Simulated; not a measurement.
# linear Pd chain, moments started antiparallel: one chain at several levels of theory

Aim: how far do the period, the moment and the conductance of the linear Pd chain, moments started antiparallel depend on the functional, the datasets and spin-orbit coupling, and at what cost?

Program: an electronic-structure code. Level of theory: DFT PBE, plane waves, PAW; relaxation of a chain's period, in the first sound run; inputs show where later runs differ. Results are calculated unless marked as measured.

## (1) The starting structure

The cell holds 2 atoms: 2 Pd. Its edges and angles: a = 7.500 Å, b = 7.500 Å, c = 5.282 Å, α = 90.0°, β = 90.0°, γ = 90.0°. Vacuum lies along a and b. The structure's axis is c.

## (2) The relaxed wire, level PBE, cutoff 420 eV

Band widths follow the bond lengths, so the chain is relaxed first. The atoms and the third cell vector are free; the box across stays fixed as vacuum. Moments are seeded so that a magnetic state can form if it lies lower. A Fermi-Dirac smearing is set since the result may be a metal. The pressure printed is a third of the stress's trace over the whole box, vacuum included; only the stress along the axis is relaxed.

input.yaml

```yaml
crystal:
  lattice:
    - [7.5, 0.0, 0.0]
    - [0.0, 7.5, 0.0]
    - [0.0, 0.0, 5.282]
  atoms:
    - { symbol: Pd, position: [0.5, 0.5, 0.0], spin: 0.6 }
    - { symbol: Pd, position: [0.5, 0.5, 0.5], spin: -0.6 }
magnetization:
  spin_polarized: true
kpoints:
  mp_grid: { grid: [1, 1, 16] }
scf:
  occupations: { method: fermi_dirac, width: 0.05 }
hamiltonian:
  xc: pbe
relax:
  cell: { fix: [a, b, alpha, beta, gamma] }
  max_steps: 60
```

Run with:

```sh
dft run input.yaml --threads 4 --pin off --max-ram 8192MiB --backend cpu --events-out ev --progress --plain --runs-dir out
```

Numbers of over 12 decimals in the logs are rounded to 6 here.

Log:

```text
Engine: dft, x86_64-unknown-linux-gnu
Pseudopotentials: kind: paw
Pseudopotential: Pd, paw, valence charge 18, recommended cutoff 420 eV (normal), Pd.paw
Functional definition: PBE
  parameter kappa = 0.804
  parameter beta = 0.066725
  exchange = pbe_x(kappa = kappa, mu = beta*pi^2/3)
  correlation = pbe_c(beta = beta)
Crystal: 2 atoms, lattice volume = 297.113 Å³
Basis set: ecut = 420 eV, 5833 PW (Γ), exchange–correlation on 108×108×72 points (8 copies of the dense FFT grid, shifted against one another)
Bands: 23, of which v1, the nominal top of the filled ones, is band 18 counted from 1 (17 counted from 0)
Symmetry: 16 space group operations
Space group: P4/mmm (ITA 123), of the structure as read, at distance tolerance 6.7e-5 Å
Magnetic group: BNS 123.348 (UNI 1008), of the structure as read, at distance tolerance 6.7e-5 Å
k-points: 9 of 16
Non-local potential: Pd, projectors of the file, l = 0: 2, l = 1: 2, l = 2: 2, l = 3: 1
PAW form: soft (Blöchl's): semilocal exchange-correlation on the pseudo side does not see the compensation charge
PAW one-centre angular grid: Pd, 590 points (default); XC on 64 Gauss nodes
Initial density: superposition of atomic densities (neutral atoms: chi_scale 0, normalization atom)
Starting moments: Σ|m| = 1.2 μB on 2 of 2 sites
Starting magnetic order: antiferromagnet; a translation exchanges its spin sublattices: spin-degenerate at every k-point
Initial wavefunctions: pseudopotential atomic-orbital guess
Functional: x = pbe(κ = 0.804, μ = 0.219515), c = pbe(β = 0.066725)
SCF iter   1: F=—  HF=-13942.249943 eV  |F-HF|=—  |Δ(HF+E_count)|=         —  Δρ=2.85e-2 (↑2.85e-2 ↓2.85e-2)  dr2=1.11e1  dr2_m=2.43e-1  M=0.000 μB ∫|m|=0.459 μB  β_m=0.30  ethr=3.10e-3  ⟨swp⟩=5.8  Hψ=970  notcnv=0
preconditioner: auto → LDOS  [metal: Δε(μ)=0.026 eV  Ē_g=3.421 eV  σ=0.050 eV  W_gap=0.13  n_scr=38 (ndim 8)  ℏωp=9.6 eV  f_vac=0.746  D(μ)=6.31/eV (n_scr^D=38)]
spin=Collinear: LDOS preconditioning applied to the charge; magnetization (m = ρ↑ − ρ↓) channel mixes plain (no charge-response kernel on spin).
SCF iter   2: F=—  HF=-13941.078961 eV  |F-HF|=—  |Δ(HF+E_count)|=    1.17e0  Δρ=1.73e-2 (↑1.73e-2 ↓1.73e-2)  dr2=3.97e0  dr2_m=1.54e-1  M=0.000 μB ∫|m|=0.391 μB  β_m=0.30  ethr=3.10e-3  ⟨swp⟩=2.2  Hψ=412  notcnv=0
SCF iter   3: F=—  HF=-13940.471245 eV  |F-HF|=—  |Δ(HF+E_count)|=   6.08e-1  Δρ=8.04e-3 (↑8.04e-3 ↓8.04e-3)  dr2=3.04e-1  dr2_m=1.02e-1  M=0.000 μB ∫|m|=0.289 μB  β_m=0.30  ethr=3.10e-3  ⟨swp⟩=2.3  Hψ=342  notcnv=0
SCF iter   4: F=—  HF=-13940.481552 eV  |F-HF|=—  |Δ(HF+E_count)|=   1.03e-2  Δρ=5.34e-3 (↑5.34e-3 ↓5.34e-3)  dr2=8.96e-2  dr2_m=6.13e-2  M=0.000 μB ∫|m|=0.243 μB  β_m=0.30  ethr=8.45e-4  ⟨swp⟩=3.8  Hψ=477  notcnv=0
SCF iter   5: F=—  HF=-13940.482016 eV  |F-HF|=—  |Δ(HF+E_count)|=   4.63e-4  Δρ=3.97e-3 (↑3.97e-3 ↓3.97e-3)  dr2=1.41e-2  dr2_m=3.63e-2  M=0.000 μB ∫|m|=0.220 μB  β_m=0.30  ethr=2.49e-4  ⟨swp⟩=2.2  Hψ=331  notcnv=0
SCF iter   6: F=—  HF=-13940.495344 eV  |F-HF|=—  |Δ(HF+E_count)|=   1.33e-2  Δρ=3.05e-3 (↑3.05e-3 ↓3.05e-3)  dr2=1.34e-2  dr2_m=2.25e-2  M=0.000 μB ∫|m|=0.184 μB  β_m=0.30  ethr=3.92e-5  ⟨swp⟩=2.0  Hψ=342  notcnv=0
SCF iter   7: F=—  HF=-13940.496762 eV  |F-HF|=—  |Δ(HF+E_count)|=   1.42e-3  Δρ=2.24e-3 (↑2.24e-3 ↓2.24e-3)  dr2=3.14e-4  dr2_m=1.36e-2  M=0.000 μB ∫|m|=0.165 μB  β_m=0.30  ethr=3.74e-5  ⟨swp⟩=3.0  Hψ=334  notcnv=0
Mixer restart at iter 7: flushing history
spin-set hold released at iteration 7 (site moments contracting): the magnetisation degrees of freedom join the quasi-Newton model from the next iteration; the mixer history was flushed
SCF iter   8: F=—  HF=-13940.498646 eV  |F-HF|=—  |Δ(HF+E_count)|=   1.88e-3  Δρ=1.77e-3 (↑1.77e-3 ↓1.77e-3)  dr2=1.45e-4  dr2_m=8.47e-3  M=0.000 μB ∫|m|=0.145 μB  β_m=0.59  ethr=8.73e-7  ⟨swp⟩=2.0  Hψ=288  notcnv=0
SCF iter   9: F=—  HF=-13940.501953 eV  |F-HF|=—  |Δ(HF+E_count)|=   3.31e-3  Δρ=3.50e-4 (↑3.50e-4 ↓3.50e-4)  dr2=1.47e-5  dr2_m=3.29e-4  M=0.000 μB ∫|m|=0.068 μB  β_m=0.82  ethr=4.03e-7  ⟨swp⟩=3.0  Hψ=400  notcnv=0
SCF iter  10: F=—  HF=-13940.502096 eV  |F-HF|=—  |Δ(HF+E_count)|=   1.43e-4  Δρ=1.74e-4 (↑1.74e-4 ↓1.74e-4)  dr2=8.81e-5  dr2_m=6.09e-5  M=0.000 μB ∫|m|=0.038 μB  β_m=0.91  ethr=4.09e-8  ⟨swp⟩=2.6  Hψ=419  notcnv=0
SCF iter  11: F=—  HF=-13940.501958 eV  |F-HF|=—  |Δ(HF+E_count)|=   1.38e-4  Δρ=9.93e-5 (↑9.93e-5 ↓9.93e-5)  dr2=4.52e-5  dr2_m=1.53e-5  M=0.000 μB ∫|m|=0.020 μB  β_m=0.93  ethr=4.09e-8  ⟨swp⟩=2.1  Hψ=410  notcnv=0
SCF iter  12: F=—  HF=-13940.501991 eV  |F-HF|=—  |Δ(HF+E_count)|=   3.33e-5  Δρ=2.19e-5 (↑2.19e-5 ↓2.19e-5)  dr2=2.39e-7  dr2_m=1.24e-6  M=0.000 μB ∫|m|=0.006 μB  β_m=0.96  ethr=4.09e-8  ⟨swp⟩=2.0  Hψ=417  notcnv=0
SCF iter  13: F=—  HF=-13940.501994 eV  |F-HF|=—  |Δ(HF+E_count)|=   3.46e-6  Δρ=1.73e-6 (↑1.73e-6 ↓1.73e-6)  dr2=7.31e-9  dr2_m=2.13e-9  M=0.000 μB ∫|m|=0.000 μB  β_m=0.95  ethr=2.78e-10  ⟨swp⟩=5.0  Hψ=817  notcnv=0
SCF iter  14: F=-13940.501994 eV  HF=-13940.501994 eV  |F-HF|=1.46e-10  |Δ(HF+E_count)|=   4.64e-9  Δρ=4.24e-7 (↑4.24e-7 ↓4.21e-7)  dr2=7.63e-10  dr2_m=2.62e-11  M=0.000 μB ∫|m|=0.000 μB  ethr=2.03e-11  ⟨swp⟩=3.2  Hψ=577  notcnv=0
WARN: the starting moments were not kept: the SCF closed with an absolute magnetisation of 7.6e-6 μB, where they sum to 1.2 μB in size (2 sites). That is at most 0.1 of that sum. Measured as dr2_m measures the in/out step, that magnetisation stands 1.3e-11 eV from none, at or under the dr2_threshold of 1.0e-7 eV: it is no larger than a step whose dr2_m would equal this threshold. The system may hold no moment; this S [...]
SCF 1 converged in 14 iterations: F = -13940.501994 eV  dr2 = 7.63e-10
  greatest PAW one-centre occupation: 1.000 electrons in one spin orbital (limit 2), on the Pd atom at site 1 (counted from 0), in its partial waves of l = 0
relax step   1: F+E_penalty+E_count = -13940.50199449 eV  Δ(F+E_penalty+E_count) = +0.000e0 eV  max|allowed force component| = 0.000e0 eV/Å  Δτ_max = 0.0000 Å  P = -0.932 GPa  Ω = 297.113 Å³  fix = [a, b, alpha, beta, gamma]  reactions: a -0.115, b -0.115 GPa  (14 SCF iters, dr2 threshold 1.00e-7 eV, accepted)
Crystal: 2 atoms, lattice volume = 282.628 Å³
Basis set: ecut = 420 eV, 5561 PW (Γ), exchange–correlation on 108×108×72 points (8 copies of the dense FFT grid, shifted against one another)
Initial density: handed on by an earlier stage of this run
Starting moments: Σ|m| = 1.2 μB on 2 of 2 sites; this step starts from the density that it was given
Initial wavefunctions: those handed on with the density
[...]
iter 7 did not close the SCF: its close was put off for a magnetic moment that had not settled (scf_convergence_deferred on its scf_iter line)
SCF iter   7: F=-13940.749888 eV  HF=-13940.749888 eV  |F-HF|=1.58e-8  |Δ(HF+E_count)|=   2.59e-8  Δρ=2.57e-6 (↑2.57e-6 ↓2.57e-6)  dr2=5.45e-8  dr2_m=1.06e-9  M=0.000 μB ∫|m|=0.000 μB  β_m=0.92  ethr=5.56e-10  ⟨swp⟩=2.8  Hψ=741  notcnv=0
SCF iter   8: F=-13940.749888 eV  HF=-13940.749888 eV  |F-HF|=1.79e-9  |Δ(HF+E_count)|=   1.44e-8  Δρ=5.52e-7 (↑5.52e-7 ↓5.52e-7)  dr2=2.85e-9  dr2_m=3.82e-11  M=0.000 μB ∫|m|=0.000 μB  ethr=1.51e-10  ⟨swp⟩=2.0  Hψ=589  notcnv=0
the starting moments were not kept: the SCF closed with an absolute magnetisation of 8.7e-6 μB, where they sum to 1.2 μB in size (2 sites). That is at most 0.1 of that sum. Measured as dr2_m measures the in/out step, that magnetisation stands 1.1e-11 eV from none, at or under the dr2_threshold of 2.0e-7 eV: it is no larger than a step whose dr2_m would equal this threshold.
SCF 3 converged in 8 iterations: F = -13940.749888 eV  dr2 = 2.85e-9
relax step   3: F+E_penalty+E_count = -13940.74988824 eV  Δ(F+E_penalty+E_count) = -5.196e-2 eV  max|allowed force component| = 0.000e0 eV/Å  Δτ_max = 0.0000 Å  P = +0.162 GPa  Ω = 267.915 Å³  energy of the carried Pulay correction = +2.203e-3 eV  fix = [a, b, alpha, beta, gamma]  reactions: a -0.137, b -0.137 GPa  (8 SCF iters, dr2 threshold 2.00e-7 eV, accepted)
[...]
relax step   4: F+E_penalty+E_count = -13940.75755627 eV  Δ(F+E_penalty+E_count) = -7.668e-3 eV  max|allowed force component| = 0.000e0 eV/Å  Δτ_max = 0.0000 Å  P = -0.151 GPa  Ω = 272.680 Å³  energy of the carried Pulay correction = +1.838e-3 eV  fix = [a, b, alpha, beta, gamma]  reactions: a -0.134, b -0.134 GPa  (7 SCF iters, dr2 threshold 2.00e-7 eV, accepted)
[...]
relax step   5: F+E_penalty+E_count = -13940.75823016 eV  Δ(F+E_penalty+E_count) = -6.739e-4 eV  max|allowed force component| = 0.000e0 eV/Å  Δτ_max = 0.0000 Å  P = -0.092 GPa  Ω = 271.702 Å³  energy of the carried Pulay correction = +1.913e-3 eV  fix = [a, b, alpha, beta, gamma]  reactions: a -0.134, b -0.134 GPa  (6 SCF iters, dr2 threshold 8.71e-8 eV, accepted)
Initial wavefunctions: pseudopotential atomic-orbital guess (no wavefunctions were taken with the density)
iter 1 solved again at ethr=2.51e-7 eV; its pass at ethr=3.10e-3 eV (dr2=9.02e-5 eV) is discarded
SCF iter   1: F=—  HF=-13940.755522 eV  |F-HF|=—  |Δ(HF+E_count)|=         —  Δρ=8.88e-5 (↑8.88e-5 ↓8.88e-5)  dr2=1.40e-5  dr2_m=1.83e-11  M=0.000 μB ∫|m|=0.000 μB  β_m=0.30  ethr=2.51e-7  ⟨swp⟩=3.0  Hψ=1508  notcnv=0
preconditioner: auto → LDOS  [metal: Δε(μ)=0.069 eV  Ē_g=5.046 eV  σ=0.050 eV  W_gap=0.33  n_scr=38 (ndim 8)  ℏωp=10.1 eV  f_vac=0.721  D(μ)=5.90/eV (n_scr^D=38)]
spin=Collinear: LDOS preconditioning applied to the charge; magnetization (m = ρ↑ − ρ↓) channel mixes plain (no charge-response kernel on spin).
SCF iter   2: F=—  HF=-13940.755529 eV  |F-HF|=—  |Δ(HF+E_count)|=   6.56e-6  Δρ=5.96e-5 (↑5.96e-5 ↓5.96e-5)  dr2=6.39e-6  dr2_m=8.85e-12  M=0.000 μB ∫|m|=0.000 μB  β_m=0.54  ethr=3.88e-8  ⟨swp⟩=2.2  Hψ=353  notcnv=0
SCF iter   3: F=—  HF=-13940.755545 eV  |F-HF|=—  |Δ(HF+E_count)|=   1.58e-5  Δρ=1.05e-5 (↑1.05e-5 ↓1.05e-5)  dr2=1.84e-7  dr2_m=1.55e-12  M=0.000 μB ∫|m|=0.000 μB  β_m=0.58  ethr=1.78e-8  ⟨swp⟩=2.7  Hψ=369  notcnv=0
SCF iter   4: F=—  HF=-13940.755381 eV  |F-HF|=—  |Δ(HF+E_count)|=   1.64e-4  Δρ=2.15e-6 (↑2.15e-6 ↓2.15e-6)  dr2=2.58e-8  dr2_m=2.44e-13  M=0.000 μB ∫|m|=0.000 μB  β_m=0.76  ethr=5.11e-10  ⟨swp⟩=2.0  Hψ=352  notcnv=0
SCF iter   5: F=—  HF=-13940.755381 eV  |F-HF|=—  |Δ(HF+E_count)|=   1.05e-7  Δρ=3.18e-7 (↑3.18e-7 ↓3.18e-7)  dr2=1.80e-9  dr2_m=1.44e-14  M=0.000 μB ∫|m|=0.000 μB  β_m=0.84  ethr=7.16e-11  ⟨swp⟩=2.0  Hψ=295  notcnv=0
SCF iter   6: F=—  HF=-13940.755381 eV  |F-HF|=—  |Δ(HF+E_count)|=   1.72e-7  Δρ=1.08e-7 (↑1.08e-7 ↓1.08e-7)  dr2=1.01e-10  dr2_m=2.53e-15  M=0.000 μB ∫|m|=0.000 μB  β_m=0.92  ethr=5.01e-12  ⟨swp⟩=2.0  Hψ=295  notcnv=0
SCF iter   7: F=-13940.755381 eV  HF=-13940.755381 eV  |F-HF|=5.46e-12  |Δ(HF+E_count)|=  5.82e-11  Δρ=2.23e-8 (↑2.23e-8 ↓2.23e-8)  dr2=1.28e-12  dr2_m=1.85e-16  M=0.000 μB ∫|m|=0.000 μB  ethr=1.00e-12  ⟨swp⟩=5.0  Hψ=832  notcnv=0
the starting moments were not kept: the SCF closed with an absolute magnetisation of 9.1e-9 μB, where they sum to 1.2 μB in size (2 sites). That is at most 0.1 of that sum. Measured as dr2_m measures the in/out step, that magnetisation stands 1.6e-17 eV from none, at or under the dr2_threshold of 2.0e-11 eV: it is no larger than a step whose dr2_m would equal this threshold.
SCF 6 converged in 7 iterations: F = -13940.755381 eV  dr2 = 1.28e-12
relax step   6: F+E_penalty+E_count = -13940.75538121 eV  Δ(F+E_penalty+E_count) = +2.849e-3 eV  max|allowed force component| = 0.000e0 eV/Å  Δτ_max = 0.0000 Å  P = -0.088 GPa  Ω = 271.702 Å³  fix = [a, b, alpha, beta, gamma]  reactions: a -0.131, b -0.131 GPa  stress off target by 2.59e-3 GPa on what of the cell is left free  SCF on the basis re-selected at this cell (its energy is not comparable with the rows above)  (7 SCF iters)
basis re-selected at this cell: Δ(F+E_penalty+E_count) = +2.849e-3 eV, ΔP = +0.004 GPa vs the last step (what re-selecting the basis moved, of the pressure what is left beyond the Pulay correction that the steps carried, after the strain that the cell walked since its last selection, with what the two solves' SCF thresholds leave and, on support functions, any second-order correction that the steps lacked; it is no measure of the basis error at this ecutwfc). This SCF's stress stands 2.59e-3 GPa from its target on what of the cell is left free (relax.cell.stress_tol is 5.00e-2 GPa) and its largest allowed force component is 0.00e0 eV/Å (relax.f_tol is 1.00e-2 eV/Å): [rest of the remark cut]
SCF converged after 7 iterations
Magnetization: 0.0000 μB (18.0000 up, 18.0000 down)
Absolute magnetization: 0.0000 μB (∫|ρ↑−ρ↓|, with the PAW one-centre terms)
Spin contamination: 0.0000 ħ² per cell (⟨S²⟩ above its minimum at these occupations)
Per-site moments (μB) at R_I (Å): [(2.7224556838220727e-9, 0.996242), (-2.7224556838220727e-9, 0.996242)]
Free energy (F): -13940.755381 eV
Harris-Foulkes:  -13940.755381 eV  (|F-HF|=5.46e-12)
Internal energy: -13940.707690 eV  (E = F + TS)
E sigma→0 (E₀):  -13940.731535 eV
Entropy (-TS):   -0.047691 eV (-23.846 meV/atom)
Fermi energy:    -2.638107 eV
--- Per-component energies (eV) ---
  E_band       = -1048.073888
  E_kinetic    = 1029.413993
  E_local      = -11443.459829  (includes V_loc(G=0)·N_el)
  E_nonlocal   = 439.081420
  E_hartree    = 5003.549598
  E_xc         = -331.710060
  E_vxc        = -415.068546  (∫ρ·V_xc dr)
  E_paw        = -7504.346424  (= ΣΔE_a)
  E_vpaw       = -665.140538  (= ΣTr[D̂ρ^β])
  E_aug_tail   = 0.000420  (compensation charges beyond the density's cutoff)
  E_ewald      = -1133.236806
  E_smearing   = -0.047691  (= −TS)
  E_closure    = 0.000000  (closes the sum)
  Σ components = -13940.755381   (vs F -13940.755381, Δ=0.00e0)
--- Forces (eV/Å), atoms counted from 1 ---
  atom   1  Pd     0.00000000     0.00000000     0.00000000
  atom   2  Pd     0.00000000     0.00000000     0.00000000
  max |Σ_I F_I| component: 2.02e-28 eV/Å
--- Stress (GPa, compression-positive) ---
       -0.131164       0.000000       0.000000
        0.000000      -0.131164       0.000000
        0.000000       0.000000      -0.002591
  P = ⅓ Tr σ = -0.0883 GPa (-0.883 kbar)
--- Relaxed structure (5 steps of the walk, 5 accepted, 1 SCFs on fresh bases) ---
  F+E_penalty+E_count = -13940.75538121 eV   max|allowed force component| = 0.000e0 eV/Å   (the final SCF, on the basis selected at the relaxed cell)
  cell:  # Å, volume = 271.7023 Å³
    - [7.5, 0.0, 0.0]
    - [0.0, 7.5, 0.0]
    - [0.0, 0.0, 4.830264]
  atoms:
    - { symbol: Pd, position: [0.5, 0.5, 0.0] }
    - { symbol: Pd, position: [0.5, 0.5, 0.5] }
```

Run time: 36 s. Hardware: 4 threads of AMD EPYC 7R43, shared host; peak memory 0.61 GiB.

Relaxation path:

| step | energy less that of the first step (eV) | largest force component (eV/Å) | pressure (GPa) | volume (Å³) |
| --- | --- | --- | --- | --- |
| 1 | 0.0000 | 0.0000 | -0.93 | 297.11 |
| 2 | -0.1959 | 0.0000 | -0.61 | 282.63 |
| 3 | -0.2479 | 0.0000 | 0.16 | 267.91 |
| 4 | -0.2556 | 0.0000 | -0.15 | 272.68 |
| 5 | -0.2562 | 0.0000 | -0.09 | 271.70 |
| 6* | -0.2534 | 0.0000 | -0.09 | 271.70 |

Relaxation steps marked * repeat the geometry before them on a plane-wave basis chosen anew for their cell, so energy and pressure can jump there.

Forces are held to the 16 operations that the run works with; a distortion that breaks them can't arise in this run.

| cell as run | before | after | change |
| --- | --- | --- | --- |
| c (Å) | 5.282 | 4.830 | -8.6 % |

Final coordinates:

```cif
data_structure
_symmetry_space_group_name_H-M 'P 1'
_symmetry_Int_Tables_number 1
_cell_length_a 7.5000
_cell_length_b 7.5000
_cell_length_c 4.8303
_cell_angle_alpha 90.000
_cell_angle_beta 90.000
_cell_angle_gamma 90.000
_cell_volume 271.70
loop_
_atom_site_label
_atom_site_type_symbol
_atom_site_fract_x
_atom_site_fract_y
_atom_site_fract_z
_atom_site_occupancy
Pd1 Pd 0.50000 0.50000 0.00000 1
Pd2 Pd 0.50000 0.50000 0.50000 1
```

This step gave:

- energy at zero smearing: -13940.7315 eV
- cell length along the wire: 4.830 Å

The cell's length comes to 4.830 Å with no moment. The two atoms stand evenly on a line, so the true period is half of it.

[end of part 1 of 4]

[Logs are printed without paths, hosts, clocks, repeated set-up lines and the standing remarks that a program may print on its own settings, such as how far it seeks lower states.]

[Hosts, paths, dates, database ids (printed as entryN), source tags and the programs' standing remarks are cut or masked in the printed files.]
